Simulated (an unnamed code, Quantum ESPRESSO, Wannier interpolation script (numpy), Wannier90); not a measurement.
# Berry curvature and Hall response of free-standing triangular Ru monolayer, spacing 3.288 A, part 3 of 3

Aim: the intrinsic anomalous Hall and Nernst conductivities of free-standing triangular Ru monolayer, spacing 3.288 A, and how far they are converged.

Quantum ESPRESSO and Wannier90; PBE, plane waves, spinors with spin–orbit coupling; Wannier interpolation.

So far. Step 2 (SCF on spinors): The run ends ferromagnetic, in the typed pattern.

## Step 9: Interpolation on dense meshes

Level of this step: Wannier interpolation of PBE plane-wave DFT on spinors with spin-orbit coupling, PseudoDojo norm-conserving fully relativistic potentials; rigid bands, intrinsic parts; majority spin along the axis (Wannier interpolation script (numpy)).

The Berry curvature peaks sharply where spin–orbit coupling splits states near the Fermi energy, so the sum is repeated on finer meshes, and a temperature smooths the occupation step.

A script takes Wannier90's subspace and gauge as they are, with no iterations of its own, and reads the exact spin matrices. Pairs of states closer than 0.02 eV are damped in the spin and orbital sums (the key broadening serves the optics alone). Meshes are rounded to multiples of the Wannier mesh, and the results are averaged over the point group, which imposes its zeros and equalities. The key l_leaves_out drops the listed p shells from the orbital operator. The cell holds 14.0 Å along the normal, vacuum included. Logs give S/cm of that cell; tables and results give the sheet's conductance, and components with a current or field along the normal have no meaning. The axis is that of the majority spin, which the programs print as a positive magnetization.

berry.in reads:

```
seed = w
model = wannier90
reduce_mesh = true
fermi_energy = -1.47442
temperature = 200
threads = 2
electrons = 8
moments = -0.000 -0.000 2.623
meshes = 55 55 1  125 125 1  185 185 1
outer_window = -5.19 22.73
frozen_window = -5.19 1.53
l_leaves_out = 2  # p shells of the metals
broadening = 0.2
plane = -0.5 -0.5 -0.0  1 0 0  0 1 0
plane_points = 61
node_window = 0.2
node_mesh = 14
```

Command:

```bash
$ python berry.py berry.in
```

The log of the run:

```text
Wannier interpolation of Berry-phase quantities

 bands 81, functions 18, k-points 25 (5 5 1), neighbours 8
 states in the outer window: 70 to 80; frozen: 10 to 14
 subspace: Omega_I = 19.4573 A^2 [...]; least singular value of the projections 1.96e-01; [...]; share on the trial orbitals 0.9842
 total spread 32.0139 A^2
   n      centre (A)                     spread (A^2)
   1    0.0000    0.0000    7.0000     2.4765
   2    0.0000    0.0000    7.0000     2.5476
   3    0.0000    0.0000    7.0000     3.4529
   4    0.0000    0.0000    7.0000     2.9054
   5    0.0000    0.0000    7.0000     2.7960
   6    0.0000    0.0000    7.0000     2.9113
[...]
sums are averaged over 24 operations of the point group (12 with time reversal)
 Fermi level of the model for 8 electrons at 200 K: -1.3948 eV (+80 meV from the typed one)
 model ready after 1 s

 anomalous Hall conductivity at the Fermi level (S/cm)
   mesh            T = 0: yz          zx          xy    |  T: yz          zx          xy       seconds   points summed
   55   55    1          0.0         0.0      -309.5  |         0.0         0.0      -299.5       0.7      3025
  125  125    1          0.0         0.0      -310.2  |         0.0         0.0      -299.5       0.4      1625
  185  185    1          0.0         0.0      -310.7  |         0.0         0.0      -299.6       0.8      3325
 mesh 55 55 1: spin Hall z:xy x:yz y:zx     -78.3      -1.9       7.4; orbital     532.9    -219.3     -73.2; Nernst   0.000   0.000  -0.544
 mesh 125 125 1: spin Hall z:xy x:yz y:zx     -78.1      -1.8       7.2; orbital     532.9    -219.4     -72.9; Nernst   0.000   0.000  -0.531
 mesh 185 185 1: spin Hall z:xy x:yz y:zx     -78.3      -1.8       7.2; orbital     532.8    -219.3     -73.0; Nernst   0.000   0.000  -0.532
 largest part removed by the averaging on the shifted mesh 55 55 1 (noise of model and mesh): ahc 0, shc 0, ohc 0

 at the Fermi level, T = 200 K: states below 8.000, density of states 2.295 /eV a cell
 anomalous Nernst conductivity yz zx xy (A/(m K)):     0.000     0.000    -0.532
 plasma energies xx yy zz (eV):    3.410    3.410    0.000
 spin moment of the model (muB):    0.000    0.000    2.805
 orbital moment about the atoms (muB):   0.0000   0.0000   0.4243
 spin Hall conductivity ((hbar/e) S/cm); rows current, columns field
   x         0.0        0.0        0.0
             0.0        0.0       -1.8
             0.0       -7.2        0.0
   y         0.0        0.0        1.8
             0.0        0.0        0.0
             7.2        0.0        0.0
   z         0.0      -78.3        0.0
            78.3        0.0        0.0
             0.0        0.0        0.0
 orbital (atom-centred) Hall conductivity ((hbar/e) S/cm); rows current, columns field
   x         0.0        0.0        0.0
             0.0        0.0     -219.3
             0.0       73.0        0.0
   y         0.0        0.0      219.3
             0.0        0.0        0.0
           -73.0        0.0        0.0
   z         0.0      532.8        0.0
          -532.8        0.0        0.0
             0.0        0.0        0.0
[...]
curvature map on 61 x 61 points: largest |Omega| x y z (A^2)        0.0        0.0       13.7

 touching points of neighbouring bands within 0.2 eV: 16 found (0 s; the search isn't exhaustive)
    k (fractional)              lower band  E-EF (eV)  Chern number
  -0.3465  -0.2067   0.0000        8       0.120 line or unresolved
  -0.2066  -0.3465   0.0000        8       0.121 line or unresolved
  -0.1356   0.1531   0.0000       10       0.168 line or unresolved
   0.1532  -0.1356   0.0000       10       0.168 line or unresolved
   0.1497   0.0178   0.0000        9       0.110 line or unresolved
   0.0164   0.1506   0.0000        9       0.110 line or unresolved
  -0.3844  -0.3665   0.0000        8      -0.027 line or unresolved
  -0.3666  -0.3842   0.0000        8      -0.027 line or unresolved
   0.0699   0.0959   0.0000       10       0.175 line or unresolved
   0.3799   0.3699   0.0000        8      -0.031 line or unresolved
   0.3687   0.2498   0.0000        8      -0.030 line or unresolved
   0.2498   0.3687   0.0000        8      -0.030 line or unresolved
   0.0714   0.3143   0.0000        8       0.135 line or unresolved
   0.3143   0.0713   0.0000        8       0.135 line or unresolved
  -0.1542   0.0203   0.0000       10       0.169 line or unresolved
   0.0203  -0.1542   0.0000       10       0.169 line or unresolved

 done after 3 s
```

Elapsed: 3.8 s, on 2 threads of Arm Neoverse V2, shared host; peak memory 0.16 GiB.

Counting electrons on the dense mesh moves the Fermi energy by +80 meV from the typed one; the mesh and smearing of the self-consistent run and the miss of the model all enter. All sums of the script use the moved value.

The model follows the run's bands within 1.5 eV of the Fermi energy to 15 meV r.m.s. and 160 meV at worst, inside the 50 and 400 meV that were set as limits.

On the meshes from coarse to fine the Hall conductance at 200 K reads -1.082, -1.082 and -1.083 e²/h. The last step changes it by under 1 %, so at the Fermi energy the sum has settled for this model.

On the meshes from coarse to fine the spin Hall component z:xy at 200 K reads -0.283, -0.282 and -0.283 (hbar/e) e²/h. The last step changes it by under 1 %, so at the Fermi energy the sum has settled for this model.

T = 200 K, mesh [185, 185, 1]. The anomalous Hall conductivity, xy by shift of the Fermi energy, zero at the neutral filling:

| shift of the Fermi energy (eV) | anomalous Hall conductivity, xy (e²/h) |
| --- | --- |
| -1.50 | -1.30 |
| -1.40 | -1.02 |
| -1.35 | -0.822 |
| -1.25 | -0.423 |
| -1.20 | -0.376 |
| -1.10 | -0.597 |
| -1.00 | -0.965 |
| -0.95 | -1.25 |
| -0.85 | -2.38 |
| -0.75 | -4.19 |
| -0.70 | -3.69 |
| -0.60 | -1.95 |
| -0.55 | -0.991 |
| -0.45 | -0.025 |
| -0.35 | -1.39 |
| -0.30 | -1.67 |
| -0.20 | -1.84 |
| -0.10 | -1.36 |
| -0.05 | -1.23 |
| 0.00 | -1.08 |
| 0.05 | -0.851 |
| 0.10 | -0.648 |
| 0.20 | -0.389 |
| 0.30 | -0.371 |
| 0.35 | -0.754 |
| 0.45 | -0.839 |
| 0.55 | -0.22 |
| 0.60 | 1.12 |
| 0.70 | 1.65 |
| 0.75 | 0.958 |
| 0.85 | 0.223 |
| 0.95 | 0.255 |
| 1.00 | 0.321 |
| 1.10 | 0.524 |
| 1.20 | 0.956 |
| 1.25 | 1.31 |
| 1.35 | 1.76 |
| 1.40 | 1.45 |
| 1.50 | 0.819 |

T = 200 K, mesh [185, 185, 1]. Anomalous Nernst conductivity, xy against shift of the Fermi energy, zero at the neutral filling:

shift of the Fermi energy (eV), anomalous Nernst conductivity, xy (nA/K) and a bar from the least value:
```
    -1.50       1.35 #####################
    -1.40      -1.11 #############
    -1.35      -0.66 ##############
    -1.25      -0.54 ###############
    -1.20       0.14 #################
    -1.10       0.55 ##################
    -1.00       0.92 ####################
    -0.95       1.33 #####################
    -0.85       3.39 ############################
    -0.75       0.40 ##################
    -0.70      -3.11 ######
    -0.60      -3.22 ######
    -0.55      -4.61 #
    -0.45       4.00 ##############################
    -0.35       1.35 #####################
    -0.30       0.86 ####################
    -0.20      -0.79 ##############
    -0.10      -0.60 ###############
    -0.05      -0.49 ###############
     0.00      -0.74 ##############
     0.05      -0.85 ##############
     0.10      -0.66 ##############
     0.20      -0.33 ################
     0.30       0.68 ###################
     0.35       1.81 #######################
     0.45      -1.05 #############
     0.55      -4.99 
     0.60      -4.60 #
     0.70       3.19 ###########################
     0.75       1.99 #######################
     0.85       0.42 ##################
     0.95      -0.21 ################
     1.00      -0.29 ################
     1.10      -0.52 ###############
     1.20      -1.16 #############
     1.25      -1.48 ############
     1.35       0.54 ##################
     1.40       1.42 #####################
     1.50       0.82 ###################
```

Bands and moments of 0 K. The anomalous Nernst conductivity, xy by T:

| T (K) | anomalous Nernst conductivity, xy (nA/K) |
| --- | --- |
| 50 | -0.223 |
| 100 | -0.405 |
| 150 | -0.578 |
| 200 | -0.745 |
| 300 | -1.06 |
| 400 | -1.38 |
| 500 | -1.66 |

T = 200 K, mesh [185, 185, 1]. Table of spin Hall conductivity, z:xy by shift of the Fermi energy, zero at the neutral filling:

shift of the Fermi energy (eV), spin Hall conductivity, z:xy ((hbar/e) e²/h) and a bar from the least value:
```
    -1.50      -0.23 #####
    -1.35       0.20 #############
    -1.20      -0.01 #########
    -1.05       0.05 ##########
    -0.95       0.07 ###########
    -0.80      -0.30 ####
    -0.65       0.38 ################
    -0.50      -0.17 ######
    -0.35       0.04 ##########
    -0.20      -0.54 
    -0.05      -0.34 ####
     0.00      -0.28 ####
     0.05      -0.18 ######
     0.20       0.02 ##########
     0.35       0.12 ###########
     0.50       0.60 ####################
     0.65       1.18 ##############################
     0.80       0.34 ###############
     0.95       0.21 #############
     1.05       0.28 ##############
     1.20       0.54 ###################
     1.35       0.93 #########################
     1.50       0.46 #################
```

Sign(Ω) log10(1 + |Ω|/Å²), Ω along z of the filled states over k along [1.0, 0.0, 0.0] and k along [0.0, 1.0, 0.0].

Values, 12 rows by 16 columns, each cell a mean:
```
 0.20  0.24  0.24  0.18  0.19  0.18  0.22  0.25  0.20  0.14  0.20  0.33  0.29  0.27  0.16  0.16
 0.21  0.49  0.46  0.15  0.20  0.21  0.22  0.40  0.46  0.21  0.20  0.27 -0.10  0.00  0.24  0.19
 0.20  0.27  0.04  0.01  0.16  0.17  0.16  0.08  0.05  0.23  0.18  0.29  0.05 -0.10  0.00  0.33
 0.20  0.19  0.17  0.18  0.38  0.52  0.55  0.52  0.34  0.15  0.20  0.19  0.25  0.27  0.29  0.29
 0.20  0.23  0.15  0.18  0.47  0.87  1.05  1.04  0.87  0.49  0.20  0.17  0.19  0.22  0.16  0.16
 0.21  0.48  0.10  0.14  0.45  0.89  1.13  0.47  0.79  0.99  0.59  0.25  0.02  0.41  0.30  0.17
 0.17  0.30  0.41  0.02  0.25  0.59  0.99  0.79  0.47  1.13  0.89  0.45  0.14  0.10  0.48  0.21
 0.16  0.16  0.22  0.19  0.17  0.20  0.49  0.87  1.04  1.05  0.87  0.47  0.18  0.15  0.23  0.20
 0.29  0.29  0.27  0.25  0.19  0.20  0.15  0.34  0.52  0.55  0.52  0.38  0.18  0.17  0.19  0.20
 0.33  0.00 -0.10  0.05  0.29  0.18  0.23  0.05  0.08  0.16  0.17  0.16  0.01  0.04  0.27  0.20
 0.19  0.24  0.00 -0.10  0.27  0.20  0.21  0.46  0.40  0.22  0.21  0.20  0.15  0.46  0.49  0.21
 0.16  0.16  0.27  0.29  0.33  0.20  0.14  0.20  0.25  0.22  0.18  0.19  0.18  0.24  0.24  0.20
```
Columns: k along [1.0, 0.0, 0.0] from -0.5 to 0.5; rows upwards: k along [0.0, 1.0, 0.0] from -0.5 to 0.5.

## Step 10: A check by hand

The log gives -299.6 S/cm for a cell 14.00 Å high. A sheet's conductance is that value times the height: -299.6 S/cm × 14.00×10⁻⁸ cm = -4.195×10⁻⁵ S. One quantum is e²/h = 3.874×10⁻⁵ S, so the sheet carries -1.083 e²/h, whatever the vacuum.

## Step 11: Results

```
state                                                     : ferromagnetic
anomalous Hall conductivity at 200 K, σ_xy                : -1.083 e²/h
anomalous Nernst conductivity at 200 K, α_xy              : -0.744 nA/K
spin Hall conductivity z:xy (spin:current,field) at 200 K : -0.283 (hbar/e) e²/h
Wannier functions                                         : 18, miss along the path 15 meV r.m.s. near the Fermi energy
```

**Reading.** At 200 K the intrinsic Hall conductivity of the sheet is -1.08 e²/h. The spin Hall conductivity z:xy is -0.283 (hbar/e) e²/h. A shift of the Fermi energy by ±0.1 eV moves the largest component between -1.36 and -0.648 e²/h, so doping, disorder or another functional can change it much. The curvature on the map reaches about 14 Å². In the results only the spin Hall component with the spin along the moments is given; where spin–orbit splittings are small, it also hangs on the damping of close pairs (0.02 eV here). Only the intrinsic part is computed; wherever there are carriers, scattering adds side-jump and skew parts of either sign. The typed magnetic state was kept; it was not shown to be the lowest, and a real sample may order otherwise. The atoms were not relaxed.

[Logs and program files are shortened in this print: banners, set-up blocks, solver, clock and traceback lines can be left out without a mark of their own.]

[Logs are printed without paths, hosts, clocks, repeated set-up lines and the standing remarks that a program may print on its own settings, such as how far it seeks lower states.]

[Hosts, paths, dates, database ids (printed as entryN), source tags and the programs' standing remarks are cut or masked in the printed files.]

[Where a cell is said to come from a database of computed structures, the database is the Materials Project.]

[Lattice constants of own cells that a recipe calls measured were typed without a cited source.]

[This study's Quantum ESPRESSO runs used version 7.5.]
